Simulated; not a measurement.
# What other settings do to the phonons of Cs3In (built on the sites of a database entry of Cs3Bi), part 2 of 2

Which inputs matter for the phonons of Cs3In (built on the sites of a database entry of Cs3Bi), and which break the run?

DFT PBEsol, scalar-relativistic, plane waves, PAW.

So far, highest frequency on the path or at a solved wavevector (cm⁻¹): step 3 (phonons on a q mesh) 58.8.

The structure was built from a prototype and need not be the compound's stable phase.

### 4. Test: field response on

The change under test: field response on. The response to a static field needs a gap. Against the base run the input also has no q mesh and a cap on SCF iterations.

input.yaml

```yaml
crystal:
  lattice:
    - [0.0, 4.8073841754, 4.8073841754]
    - [4.8073841754, 0.0, 4.8073841754]
    - [4.8073841754, 4.8073841754, 0.0]
  atoms:
    - { symbol: Cs, position: [0.25, 0.25, 0.25] }
    - { symbol: Cs, position: [0.75, 0.75, 0.75] }
    - { symbol: Cs, position: [0.5, 0.5, 0.5] }
    - { symbol: In, position: [0.0, 0.0, 0.0] }
kpoints:
  mp_grid: { grid: [8, 8, 8] }
hamiltonian:
  xc: pbesol
scf:
  occupations: { method: methfessel_paxton, width: 0.2 }
  max_iter: 80
output:
  eigenvalues: true
phonons:
  method: dfpt
  dielectric: true
  rigid_motions: translations
```

Run with:

```
$ dft run input.yaml --threads 8 --pin off --max-ram 14336MiB --backend cpu --events-out ev --progress --plain --runs-dir out
```

Numbers of over 12 decimals in the logs are rounded to 6 here.

The program printed:

```text
Engine: dft, x86_64-unknown-linux-gnu
Pseudopotentials: kind: paw
Pseudopotential: Cs, paw, valence charge 9, recommended cutoff 420 eV (normal), Cs.paw
Pseudopotential: In, paw, valence charge 13, recommended cutoff 420 eV (normal), In.paw
Functional definition: PBEsol
  exchange = pbesol_x
  correlation = pbesol_c
Crystal: 4 atoms, lattice volume = 222.206 Å³
Basis set: ecut = 420 eV, 4285 PW (Γ), exchange–correlation on 96×96×96 points (8 copies of the dense FFT grid, shifted against one another)
Bands: 24, of which v1, the nominal top of the filled ones, is band 20 counted from 1 (19 counted from 0)
Symmetry: 48 space group operations
k-points: 95 of 512 (irreducible under 4 space group operations, time reversal used)
Non-local potential: Cs, projectors of the file, l = 0: 3, l = 1: 2, l = 2: 2, l = 3: 2
Non-local potential: In, projectors of the file, l = 0: 2, l = 1: 2, l = 2: 2, l = 3: 2
PAW form: soft (Blöchl's): semilocal exchange-correlation on the pseudo side does not see the compensation charge
PAW frozen core: Cs, regenerated for the run's functional, and the local potential with it (the file was generated under x = pbe(κ = 0.804, μ = 0.219515), c = pbe(β = 0.066725))
PAW frozen core: In, regenerated for the run's functional, and the local potential with it (the file was generated under x = pbe(κ = 0.804, μ = 0.219515), c = pbe(β = 0.066725))
PAW one-centre angular grid: Cs, 194 points (default); XC on 64 Gauss nodes
PAW one-centre angular grid: In, 590 points (default); XC on 64 Gauss nodes
Initial density: superposition of atomic densities (neutral atoms: chi_scale 0, normalization atom), corrected by the library's trained network
Initial wavefunctions: pseudopotential atomic-orbital guess
Functional: x = pbesol(κ = 0.804, μ = 0.123457), c = pbesol(β = 0.046)
SCF iter   1: F=—  HF=-22282.370090 eV  |F-HF|=—  |Δ(HF+E_count)|=         —  Δρ=2.24e-3  dr2=1.40e-2  ethr=1.77e-3  ⟨swp⟩=10.2  Hψ=24534  notcnv=0
automatic band count: the SCF goes on with 28 bands, as 24 were too few: they end inside the smearing window of the response
preconditioner: auto → Kerker (q_TF=auto, 2.050 Å⁻¹)  [metal: Δε(μ)=0.004 eV  Ē_g=11.669 eV  σ=0.200 eV  W_gap=0.02  n_scr=26 (ndim 8)  ℏωp=14.5 eV  f_vac=0.000  D(μ)=8.36/eV (n_scr^D=58)]
SCF iter   2: F=—  HF=-22282.369481 eV  |F-HF|=—  |Δ(HF+E_count)|=   6.10e-4  S|Δr|=    0.00e0  Δρ=1.05e-3  dr2=5.38e-3  ethr=3.51e-5  ⟨swp⟩=2.2  Hψ=4770  notcnv=0
SCF iter   3: F=—  HF=-22282.369334 eV  |F-HF|=—  |Δ(HF+E_count)|=   1.47e-4  S|Δr|=    0.00e0  Δρ=3.14e-4  dr2=8.45e-4  ethr=1.35e-5  ⟨swp⟩=2.0  Hψ=2839  notcnv=0
SCF iter   4: F=—  HF=-22282.369300 eV  |F-HF|=—  |Δ(HF+E_count)|=   3.33e-5  S|Δr|=    0.00e0  Δρ=6.56e-5  dr2=2.29e-5  ethr=2.11e-6  ⟨swp⟩=2.0  Hψ=2899  notcnv=0
SCF iter   5: F=—  HF=-22282.369298 eV  |F-HF|=—  |Δ(HF+E_count)|=   2.48e-6  S|Δr|=    0.00e0  Δρ=2.79e-5  dr2=2.45e-6  ethr=5.73e-8  ⟨swp⟩=2.3  Hψ=4539  notcnv=0
SCF iter   6: F=—  HF=-22282.369246 eV  |F-HF|=—  |Δ(HF+E_count)|=   5.19e-5  S|Δr|=    0.00e0  Δρ=8.40e-6  dr2=2.77e-7  ethr=6.14e-9  ⟨swp⟩=2.0  Hψ=4229  notcnv=0
SCF iter   7: F=—  HF=-22282.369246 eV  |F-HF|=—  |Δ(HF+E_count)|=   8.06e-9  S|Δr|=    0.00e0  Δρ=1.73e-6  dr2=2.17e-8  ethr=6.93e-10  ⟨swp⟩=2.0  Hψ=4245  notcnv=0
SCF iter   8: F=—  HF=-22282.369246 eV  |F-HF|=—  |Δ(HF+E_count)|=   1.11e-9  S|Δr|=    0.00e0  Δρ=6.47e-7  dr2=3.31e-9  ethr=5.42e-11  ⟨swp⟩=2.0  Hψ=3735  notcnv=0
SCF iter   9: F=—  HF=-22282.369246 eV  |F-HF|=—  |Δ(HF+E_count)|=   1.16e-9  S|Δr|=    0.00e0  Δρ=2.16e-7  dr2=1.87e-10  ethr=8.29e-12  ⟨swp⟩=2.8  Hψ=4648  notcnv=0
SCF iter  10: F=-22282.369246 eV  HF=-22282.369246 eV  |F-HF|=7.28e-12  |Δ(HF+E_count)|=  7.28e-12  S|Δr|=    0.00e0  Δρ=5.07e-8  dr2=7.63e-12  ethr=1.00e-12  ⟨swp⟩=13.1  Hψ=14864  notcnv=0
SCF 1 converged in 10 iterations: F = -22282.369246 eV  dr2 = 7.63e-12
[...]
Step failed. What follows is not a result of the run: it is the report of the last solve that finished, which converged after 10 SCF iterations.
Free energy (F): -22282.369246 eV
Harris-Foulkes:  -22282.369246 eV  (|F-HF|=7.28e-12)
Internal energy: -22282.343342 eV  (E = F + TS)
E sigma→0 (E₀):  -22282.362770 eV
Entropy (-TS):   -0.025904 eV (-6.476 meV/atom)
Fermi energy:    5.420560 eV
--- Per-component energies (eV) ---
  E_band       = -259.290441
  E_kinetic    = 667.323333
  E_local      = -2324.618367  (includes V_loc(G=0)·N_el)
  E_nonlocal   = 461.055298
  E_hartree    = 888.568415
  E_xc         = -730.073930
  E_vxc        = -476.242616  (∫ρ·V_xc dr)
  E_paw        = -19032.002874  (= ΣΔE_a)
  E_vpaw       = -363.944903  (= ΣTr[D̂ρ^β])
  E_aug_tail   = 0.000021  (compensation charges beyond the density's cutoff)
  E_ewald      = -2213.263621
  E_core_change = 0.668383  (= ΣΔE_core)
  E_smearing   = -0.025904  (= −TS)
  E_closure    = 0.000000  (closes the sum)
  Σ components = -22282.369246   (vs F -22282.369246, Δ=0.00e0)
--- Band table (eV; the first three rows and the last of 95) ---
  k-point 0: bands = [... 16 lower, -4.3746, 0.5866, 5.4347, 5.4347, 5.4347, 5.8444, 6.1403, 6.1403, ... 4 higher]
  k-point 1: bands = [... 16 lower, -4.3783, 0.6382, 5.0301, 5.3787, 5.3787, 6.3326, 6.3326, 6.4424, ... 4 higher]
  k-point 2: bands = [... 16 lower, -4.3875, 0.7553, 4.7214, 5.3170, 5.3170, 6.7647, 6.7647, 7.1593, ... 4 higher]
  k-point 94: bands = [... 16 lower, -4.4332, 0.9317, 5.0300, 5.0300, 5.6042, 6.2811, 7.0963, 7.0963, ... 4 higher]
End of that report.
Error: Γ-DFPT ε∞ and Z* are undefined for a ground state with partly filled bands, as here, since free carriers in a crystal screen a static homogeneous field. In a gapped crystal the cause is smearing tails, as with the default Fermi–Dirac width of 0.1 eV at gaps under some 2 eV. If the crystal has a gap, set `scf.occupations.method: fixed`, or, in a phonon run without `phonons.dynamical_quadrupoles`, leave `phonons [...]
```

Run time: 4 s. Hardware: 8 threads of AMD EPYC 9B14 (Zen 4), shared host; peak memory 1.1 GiB.

The run ended with an error after its SCF cycle had converged; no result of it is taken.

The fault put into the input: a field response asked of a metal.

### 5. Test: a typed displacement of 0.03 Å

The change under test: a typed displacement of 0.03 Å. A short step drowns in force noise and a long one picks up anharmonic terms. Against the base run the input also has finite displacements, to which this key belongs, in place of linear response, in the unit cell.

Changes to input.yaml since step 4:

```diff
@@ -16,3 +16,2 @@
   occupations: { method: methfessel_paxton, width: 0.2 }
-  max_iter: 80
 output:
@@ -20,4 +19,4 @@
 phonons:
-  method: dfpt
-  dielectric: true
-  rigid_motions: translations
+  method: fd
+  supercell: [1, 1, 1]
+  amplitude: 0.03
```

The program printed:

```text
[...]
Crystal: 4 atoms, lattice volume = 222.206 Å³
Basis set: ecut = 420 eV, 4285 PW (Γ), exchange–correlation on 96×96×96 points (8 copies of the dense FFT grid, shifted against one another)
Bands: 24, of which v1, the nominal top of the filled ones, is band 20 counted from 1 (19 counted from 0)
Symmetry: 48 space group operations
k-points: 29 of 512
[...]
SCF iter   1: F=—  HF=-22282.371245 eV  |F-HF|=—  |Δ(HF+E_count)|=         —  Δρ=2.12e-3  dr2=1.30e-2  ethr=1.77e-3  ⟨swp⟩=7.0  Hψ=3217  notcnv=0
[...]
SCF iter   9: F=-22282.369246 eV  HF=-22282.369246 eV  |F-HF|=3.27e-11  |Δ(HF+E_count)|=   1.22e-9  S|Δr|=    0.00e0  Δρ=1.82e-7  dr2=1.92e-10  ethr=2.50e-12  ⟨swp⟩=6.3  Hψ=3224  notcnv=0
SCF 1 converged in 9 iterations: F = -22282.369246 eV  dr2 = 1.92e-10
[...]
Symmetry: 8 space group operations
k-points: 59 of 512 (time reversal used)
[...]
SCF iter   9: F=-22282.369023 eV  HF=-22282.369023 eV  |F-HF|=2.18e-11  |Δ(HF+E_count)|=  8.73e-11  S|Δr|=    0.00e0  Δρ=6.53e-8  dr2=3.33e-11  ethr=1.00e-12  ⟨swp⟩=5.0  Hψ=5428  notcnv=0
SCF 2 converged in 9 iterations: F = -22282.369023 eV  dr2 = 3.33e-11
[...]
SCF iter   7: F=-22282.368919 eV  HF=-22282.368919 eV  |F-HF|=3.27e-11  |Δ(HF+E_count)|=  7.24e-10  S|Δr|=    0.00e0  Δρ=1.13e-7  dr2=3.81e-11  ethr=1.00e-12  ⟨swp⟩=5.1  Hψ=5539  notcnv=0
SCF 3 converged in 7 iterations: F = -22282.368919 eV  dr2 = 3.81e-11
Symmetry: 4 space group operations
k-points: 95 of 512 (time reversal used)
[...]
SCF iter   7: F=-22282.368866 eV  HF=-22282.368866 eV  |F-HF|=1.46e-11  |Δ(HF+E_count)|=  6.04e-10  S|Δr|=    0.00e0  Δρ=1.18e-7  dr2=6.12e-11  ethr=1.00e-12  ⟨swp⟩=5.2  Hψ=8849  notcnv=0
SCF 4 converged in 7 iterations: F = -22282.368866 eV  dr2 = 6.12e-11
SCF converged after 9 iterations
[...]
Free energy (F): -22282.369246 eV
[...]
Internal energy: -22282.343342 eV  (E = F + TS)
E sigma→0 (E₀):  -22282.362770 eV
Entropy (-TS):   -0.025904 eV (-6.476 meV/atom)
Fermi energy:    5.420562 eV
[...]
--- Band table (eV; the first three rows and the last of 29) ---
  k-point 0: bands = [... 16 lower, -4.3746, 0.5866, 5.4347, 5.4347, 5.4347, 5.8444, 6.1403, 6.1403]
  k-point 1: bands = [... 16 lower, -4.3783, 0.6382, 5.0301, 5.3787, 5.3787, 6.3326, 6.3326, 6.4424]
  k-point 2: bands = [... 16 lower, -4.3874, 0.7553, 4.7214, 5.3170, 5.3170, 6.7647, 6.7647, 7.1593]
  k-point 28: bands = [... 16 lower, -4.4332, 0.9317, 5.0300, 5.0300, 5.6042, 6.2811, 7.0963, 7.0963]
--- Phonons: 3 displaced members + reference (amplitude 0.03 Å, Σ member SCF iterations 23) ---
  symmetry images taken by strict's conditions (phonons.symmetry_images: auto; settled by no image being taken that strict refuses)
  ASR residual: 2.478e-4 → 0.000e0 eV/Å²; symmetrization residual: 3.887e-5 eV/Å²
  largest component of a force at the reference: 1.4e-17 eV/Å
  ASR residual per site (eV/Å²): 1.81e-5 1.81e-5 4.50e-5 2.48e-4
[...]
zero-point energy: 0.028507 eV/cell   skipped modes (ω ≤ 0): 3   left out of the sums: 1.88e-4 of the cell's modes: C_V's classical limit lies that fraction below 3 k_B per atom; for a crystal, a wire or a layer, F and S can be off by more, and a phonons.interpolated_qmesh denser along its periods is the remedy for the sampling
```

Wall time 9.1 s (8 threads); peak memory 0.98 GiB.

Numbers from this step:

- sum-rule residual before enforcement: 2.48e-4 eV/Å²
- highest optical mode at the zone centre (no LO-TO term): 53.27 cm⁻¹
- lowest optical zone-centre mode: 34.37 cm⁻¹

Patterns of degenerate modes are one choice out of their space. Modes at Γ, with each element's share of the kinetic energy:

```tsv
mode	frequency (cm⁻¹)	symmetry	Cs %	In %
1	0.0	acoustic	78	22
2	0.0	acoustic	78	22
3	0.0	acoustic	78	22
4	34.4	T1u	38	62
5	34.4	T1u	38	62
6	34.4	T1u	38	62
7	45.9	T2g	100	0
8	45.9	T2g	100	0
9	45.9	T2g	100	0
10	53.3	T1u	84	16
11	53.3	T1u	84	16
12	53.3	T1u	84	16
```

With finite displacements and a typed displacement of 0.03 Å in place of linear response, the modes at Γ move by less than 0.1 cm⁻¹.

### 6. Results

- highest optical mode at the zone centre (no LO-TO term), base: 53.3 cm⁻¹
- lowest optical zone-centre mode, base: 34.4 cm⁻¹
- highest optical mode at the zone centre (no LO-TO term), a typed displacement of 0.03 Å: 53.3 cm⁻¹
- lowest optical zone-centre mode, a typed displacement of 0.03 Å: 34.4 cm⁻¹

In words: With field response on the run ended with an error: a field response asked of a metal. With finite displacements and a typed displacement of 0.03 Å in place of linear response, the modes at Γ move by less than 0.1 cm⁻¹. With no gap, or one that is small against the smearing, the frequencies hang on the k mesh and the smearing, most of all near Kohn anomalies. Spin-orbit coupling is left out, which can matter for the heavy elements here. A phonon run warned that its eigensolver left some bands unconverged in a pass. The starting cell was built on a prototype and not taken from a measurement, so the phase need not exist. These are harmonic frequencies at zero temperature: anharmonic shifts, linewidths and thermal expansion are left out.

[Logs are printed without paths, hosts, clocks, repeated set-up lines and the standing remarks that a program may print on its own settings, such as how far it seeks lower states.]

[Hosts, paths, dates, database ids (printed as entryN), source tags and the programs' standing remarks are cut or masked in the printed files.]
